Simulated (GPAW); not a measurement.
**Y2C(OH)2 MXene monolayer: work function by functional and basis**

Wanted: work functions and dipole of Y2C(OH)2 MXene monolayer, with the cost of each level. Where a layer proves gapped, the work function hangs on where the smearing puts the Fermi level, and the band edges take its place.

Method: GPAW, PAW setups; layer in a repeated cell with vacuum, relaxation of atoms and in-plane cell, in the first sound run; inputs show where later runs differ, in GPAW 26.7.0.

## 1. Starting point

The cell holds 7 atoms: 2 H, 2 O, 2 Y and 1 C. Its edges and angles: a = 3.478 Å, b = 3.478 Å, c = 25.223 Å, α = 90.0°, β = 90.0°, γ = 120.0°. Vacuum lies along c.

Structure file:

```cif
data_structure
_symmetry_space_group_name_H-M 'P 1'
_symmetry_Int_Tables_number 1
_cell_length_a 3.4778
_cell_length_b 3.4778
_cell_length_c 25.2226
_cell_angle_alpha 90.000
_cell_angle_beta 90.000
_cell_angle_gamma 120.000
_cell_volume 264.19
loop_
_atom_site_label
_atom_site_type_symbol
_atom_site_fract_x
_atom_site_fract_y
_atom_site_fract_z
_atom_site_occupancy
H1 H 0.33333 0.66667 0.35682 1
O2 O 0.33333 0.66667 0.39568 1
Y3 Y 0.66667 0.33333 0.44560 1
C4 C 0.00000 0.00000 0.50000 1
Y5 Y 0.33333 0.66667 0.55441 1
O6 O 0.66667 0.33333 0.60432 1
H7 H 0.66667 0.33333 0.64318 1
```

## 2. Relaxing the atoms

The atoms are relaxed first, since the surface dipole, and with it the work function, follows the positions of the outer layers.

The input, run.py:

```python
import json
import numpy as np
from ase import Atoms
from ase.filters import FrechetCellFilter
from ase.optimize import BFGS
from gpaw import GPAW, PW

slab = Atoms(
    ['H', 'O', 'Y', 'C', 'Y', 'O', 'H'],
    positions=[
        [-0.00000, 2.00789, 9.00000],
        [-0.00000, 2.00789, 9.98000],
        [1.73888, 1.00394, 11.23909],
        [0.00000, 0.00000, 12.61132],
        [-0.00000, 2.00789, 13.98355],
        [1.73888, 1.00394, 15.24263],
        [1.73888, 1.00394, 16.22263]],
    cell=[[3.47776, 0.0, 0.0], [-1.73888, 3.01183, 0.0], [0.0, 0.0, 25.2226]],
    pbc=[True, True, True])

slab.calc = GPAW(mode=PW(600), xc='PBE', kpts={'size': (9, 9, 1), 'gamma': True},
                 occupations={'name': 'fermi-dirac', 'width': 0.05}, nbands='160%',
                 convergence={'density': 1e-05}, maxiter=200,
                 symmetry={'tolerance': 1e-3}, txt='slab.txt')
result = {}
# The in-plane cell is free; stress needs a cell that repeats along all three vectors
path = []
opt = BFGS(FrechetCellFilter(slab, mask=[1, 1, 0, 0, 0, 1]), maxstep=0.2)
opt.attach(lambda: path.append((slab.get_potential_energy(), slab.positions.tolist(), slab.get_forces().tolist())))
result['relaxed'] = bool(opt.run(fmax=0.02, steps=45))
result['path'] = path
result['cell'] = slab.cell.tolist()
print('in-plane lattice', slab.cell.cellpar().round(4)[[0, 1, 5]])
energy = slab.get_potential_energy()
fermi = slab.calc.get_fermi_level()
v = slab.calc.get_electrostatic_potential().mean((0, 1)) - fermi
n = slab.calc.get_pseudo_density().mean((0, 1))
L = slab.cell[2, 2]
z = np.arange(len(v)) * L / len(v)
low, high = slab.positions[:, 2].min(), slab.positions[:, 2].max()
below, above = np.interp([low - 6.8, high + 6.8], z, v)
slopes = [np.interp(x, z, np.gradient(v, z)) for x in (low - 6.8, high + 6.8)]
eps = np.array([[slab.calc.get_eigenvalues(k, s) for k in range(len(slab.calc.get_ibz_k_points()))]
                for s in range(slab.calc.get_number_of_spins())]) - fermi
top, bottom = eps[eps < 0].max(), eps[eps > 0].min()
dipole = slab.get_dipole_moment()[2]
print(f'energy {energy:.4f} eV, Fermi level {fermi:.4f} eV, dipole {dipole:.5f} e A')
print(f'potential 6.8 A off the faces, from the Fermi level: lower {below:.4f} eV, upper {above:.4f} eV')
print(f'slope of the potential there: lower {slopes[0]:.5f}, upper {slopes[1]:.5f} eV/A')
print(f'nearest levels on the mesh: {top:.4f} and {bottom:.4f} eV')
print('magnetic moment', round(slab.get_magnetic_moment(), 3))
result.update(energy=energy, fermi=fermi, dipole=dipole, below=below, above=above, slopes=slopes, edges=[top, bottom],
              z=z.tolist(), v=v.tolist(), n=n.tolist(), positions=slab.positions.tolist(),
              forces=slab.get_forces(apply_constraint=False).tolist(), moments=slab.get_magnetic_moments().tolist())
json.dump(result, open('result.json', 'w'))
```

Command:

```console
> OMP_NUM_THREADS=1 OPENBLAS_NUM_THREADS=1 python run.py
```

The program printed:

```text
Step          Energy          fmax
BFGS:    0      -45.698790        0.956542
BFGS:    1      -45.721283        0.532242
BFGS:    2      -45.738736        0.452769
BFGS:    3      -45.834401        0.350437
BFGS:    4      -45.844103        0.263146
BFGS:    5      -45.851713        0.051383
BFGS:    6      -45.851797        0.027378
BFGS:    7      -45.851579        0.019927
in-plane lattice [  3.5442   3.5442 120.    ]
energy -45.8513 eV, Fermi level 1.1536 eV, dipole 0.00059 e A
potential 6.8 A off the faces, from the Fermi level: lower 1.3562 eV, upper 1.3545 eV
slope of the potential there: lower 0.00015, upper 0.00061 eV/A
nearest levels on the mesh: -0.2517 and 0.1733 eV
magnetic moment 0.0
```

Elapsed: 5.2 min, on 1 thread of Intel Xeon 6975P-C (Granite Rapids), shared host; peak memory 0.55 GiB.

This step gave:

```yaml
dipole_along_the_normal: 5.93e-4 e·Å
levels_nearest_the_fermi_level_on_the_mesh: -0.2517, 0.1733 eV from the Fermi level
```

The electrostatic potential energy of an electron (without an applied field's), less the Fermi level, planar mean by z:

```
z (Å)  electrostatic potential energy of an electron (without an applied field's), less the Fermi level, planar mean (eV)
  0.0                                                                                                                1.36
  0.5                                                                                                                1.36
  1.0                                                                                                                1.36
  1.5                                                                                                                1.36
  2.0                                                                                                                1.36
  2.5                                                                                                                1.36
  3.0                                                                                                                1.36
  3.5                                                                                                                1.36
  4.0                                                                                                                1.36
  4.5                                                                                                                1.36
  5.0                                                                                                                1.36
  5.5                                                                                                                1.35
  6.0                                                                                                                1.35
  6.5                                                                                                                1.35
  7.0                                                                                                                1.34
  7.5                                                                                                                1.31
  8.0                                                                                                                1.21
  8.5                                                                                                               0.770
  9.0                                                                                                              -0.194
  9.5                                                                                                              -0.908
 10.0                                                                                                               -7.49
 10.5                                                                                                               -5.59
 11.0                                                                                                               -15.5
 11.5                                                                                                               -14.2
 12.0                                                                                                               -4.09
 12.5                                                                                                               -6.51
 13.0                                                                                                               -3.62
 13.5                                                                                                               -8.85
 14.0                                                                                                               -17.8
 14.5                                                                                                               -9.40
 15.0                                                                                                               -5.17
 15.5                                                                                                               -4.81
 16.0                                                                                                               0.446
 16.5                                                                                                               0.195
 17.0                                                                                                                1.09
 17.5                                                                                                                1.27
 18.0                                                                                                                1.32
 18.5                                                                                                                1.34
 19.0                                                                                                                1.35
 19.5                                                                                                                1.35
 20.0                                                                                                                1.35
 20.5                                                                                                                1.35
 21.0                                                                                                                1.35
 21.5                                                                                                                1.35
 22.0                                                                                                                1.35
 22.5                                                                                                                1.35
 23.0                                                                                                                1.35
 23.5                                                                                                                1.35
 24.0                                                                                                                1.36
 24.5                                                                                                                1.36
 25.0                                                                                                                1.36
```

The pseudo valence density, planar mean oscillates, so the rows of the table below give means over windows of 1.23 Å about each position, cut where the curve ends. Its maxima inside the range that stand out by 2 % of the span (Å: e/Å³): 10.0: 0.705, 11.2: 0.842, 12.6: 0.410, 14.0: 0.842, 15.2: 0.705. Its minima: 10.5: 0.393, 12.1: 0.375, 13.1: 0.375, 14.7: 0.393.

Pseudo valence density, planar mean against z; means over each step:

z (Å), pseudo valence density, planar mean (e/Å³) and a bar:
```
     5.54      0.000 
     6.77      0.000 
     8.00      0.012 #
     9.22      0.262 #############
    10.46      0.553 ##########################
    11.69      0.567 ###########################
    12.92      0.406 ###################
    14.14      0.626 ##############################
    15.38      0.492 ########################
    16.61      0.071 ###
    17.83      0.002 
    19.06      0.000
```

The relaxation lowered the energy of the cell by 0.154 eV (energies extrapolated to zero smearing; the optimiser's log prints free energies). The largest force left on a free atom is 0.020 eV/Å.

## 3. The slab's potential

The work function is the vacuum plateau of the electrostatic potential less the Fermi level; a dipole layer lets the two faces have plateaus of their own.

This step: GPAW, PAW setups; slab in vacuum (GPAW 26.7.0).

The cell differs from the one that the last finished run ended in (c 25.223 → 25.327 Å).

The input, run.py:

```python
import json
import numpy as np
from ase import Atoms
from gpaw import GPAW, PW

slab = Atoms(
    ['H', 'O', 'Y', 'C', 'Y', 'O', 'H'],
    positions=[
        [-0.00000, 2.04625, 9.00000],
        [-0.00000, 2.04625, 9.97079],
        [1.77210, 1.02312, 11.28245],
        [0.00000, -0.00000, 12.66366],
        [-0.00000, 2.04625, 14.04487],
        [1.77210, 1.02312, 15.35652],
        [1.77210, 1.02312, 16.32731]],
    cell=[[3.5442, -0.0, 0.0], [-1.7721, 3.06937, 0.0], [0.0, 0.0, 25.3273]],
    pbc=[True, True, False])

slab.calc = GPAW(mode=PW(500), xc='PBE', kpts={'size': (9, 9, 1), 'gamma': True},
                 occupations={'name': 'fermi-dirac', 'width': 0.05}, nbands='160%',
                 convergence={'density': 1e-05}, maxiter=200,
                 poissonsolver={'dipolelayer': 'xy'},
                 symmetry={'tolerance': 1e-3}, txt='slab.txt')
result = {}
energy = slab.get_potential_energy()
fermi = slab.calc.get_fermi_level()
v = slab.calc.get_electrostatic_potential().mean((0, 1)) - fermi
n = slab.calc.get_pseudo_density().mean((0, 1))
L = slab.cell[2, 2]
z = np.arange(len(v)) * L / len(v)
low, high = slab.positions[:, 2].min(), slab.positions[:, 2].max()
below, above = np.interp([low - 6.8, high + 6.8], z, v)
slopes = [np.interp(x, z, np.gradient(v, z)) for x in (low - 6.8, high + 6.8)]
eps = np.array([[slab.calc.get_eigenvalues(k, s) for k in range(len(slab.calc.get_ibz_k_points()))]
                for s in range(slab.calc.get_number_of_spins())]) - fermi
top, bottom = eps[eps < 0].max(), eps[eps > 0].min()
dipole = slab.get_dipole_moment()[2]
print(f'energy {energy:.4f} eV, Fermi level {fermi:.4f} eV, dipole {dipole:.5f} e A')
print(f'potential 6.8 A off the faces, from the Fermi level: lower {below:.4f} eV, upper {above:.4f} eV')
print(f'slope of the potential there: lower {slopes[0]:.5f}, upper {slopes[1]:.5f} eV/A')
print(f'nearest levels on the mesh: {top:.4f} and {bottom:.4f} eV')
print('magnetic moment', round(slab.get_magnetic_moment(), 3))
result.update(energy=energy, fermi=fermi, dipole=dipole, below=below, above=above, slopes=slopes, edges=[top, bottom],
              z=z.tolist(), v=v.tolist(), n=n.tolist(), positions=slab.positions.tolist(),
              forces=slab.get_forces(apply_constraint=False).tolist(), moments=slab.get_magnetic_moments().tolist())
json.dump(result, open('result.json', 'w'))
```

The program printed:

```text
energy -45.1471 eV, Fermi level 1.1328 eV, dipole 0.00027 e A
potential 6.8 A off the faces, from the Fermi level: lower 1.3727 eV, upper 1.3685 eV
slope of the potential there: lower -0.00000, upper 0.00000 eV/A
nearest levels on the mesh: -0.2484 and 0.1704 eV
magnetic moment 0.0
```

It took 29 s on 1 thread; peak memory 0.3 GiB.

This step gave:

```yaml
dipole_along_the_normal: 2.72e-4 e·Å
levels_nearest_the_fermi_level_on_the_mesh: -0.2484, 0.1704 eV from the Fermi level
upper_work_function: 1.368 eV
lower_work_function: 1.373 eV
upper_ionisation_energy: 1.617 eV
```

The electrostatic potential energy of an electron (without an applied field's), less the Fermi level, planar mean oscillates, so the rows of the table below give means over windows of 1.78 Å about each position, cut where the curve ends. Its maxima inside the range that stand out by 2 % of the span (Å: eV): 9.3: 0.496, 10.4: -4.64, 12.2: -3.37, 13.1: -3.37, 14.9: -4.64, 16.0: 0.492. Its minima: 9.0: -0.297, 10.0: -7.64, 11.3: -17.9, 12.7: -7.19, 14.1: -17.9, 15.3: -7.64, 16.3: -0.301.

Electrostatic potential energy of an electron (without an applied field's), less the Fermi level, planar mean against z; means over each step:

z (Å), electrostatic potential energy of an electron (without an applied field's), less the Fermi level, planar mean (eV) and a bar from the least value:
```
     0.89        1.4 ##############################
     2.67        1.4 ##############################
     4.45        1.4 ##############################
     6.23        1.4 ##############################
     8.01        1.0 #############################
     9.79       -3.4 ##################
    11.57      -10.4 
    13.35       -9.2 ###
    15.13       -6.1 ###########
    16.91        0.7 ############################
    18.69        1.4 ##############################
    20.47        1.4 ##############################
    22.25        1.4 ##############################
    24.03        1.4 ##############################
```

The pseudo valence density, planar mean oscillates, so the rows of the table below give means over windows of 1.31 Å about each position, cut where the curve ends. Its maxima inside the range that stand out by 2 % of the span (Å: e/Å³): 9.9: 0.696, 11.3: 0.841, 12.8: 0.408, 14.1: 0.841, 15.4: 0.696. Its minima: 10.5: 0.403, 12.2: 0.377, 13.1: 0.377, 14.8: 0.403.

The pseudo valence density, planar mean by z; means over each step:

```
z (Å)  pseudo valence density, planar mean (e/Å³)
 5.90                                      5.0e-5
 7.21                                      8.8e-4
 8.52                                      0.0507
 9.82                                       0.467
11.13                                       0.616
12.45                                       0.401
13.76                                       0.599
15.06                                       0.530
16.38                                       0.138
17.69                                     0.00336
19.00                                      1.1e-4
20.31                                      1.3e-5
```

Force by atom:

```
atom  x (eV/Å)  y (eV/Å)  z (eV/Å)    size
  H1    0.0000    0.0000   -0.0844  0.0844
  O2    0.0000    0.0000    0.0793  0.0793
  Y3    0.0000    0.0000    0.0143  0.0143
  C4    0.0000    0.0000    0.0000  0.0000
  Y5    0.0000    0.0000   -0.0143  0.0143
  O6    0.0000    0.0000   -0.0793  0.0793
  H7    0.0000    0.0000    0.0844  0.0844
```

The layer is gapped, so the Fermi level lies somewhere inside the gap, set by smearing and numerics, and these work functions are no property of the material; the band edges below the vacuum level are. The potential is flat to 3.4e-6 eV/Å where it is read, so the vacuum is wide enough.

(Part 1 of 3 ends here.)

[Logs are printed without paths, hosts, clocks, repeated set-up lines and the standing remarks that a program may print on its own settings, such as how far it seeks lower states.]

[Hosts, paths, dates, database ids (printed as entryN), source tags and the programs' standing remarks are cut or masked in the printed files.]
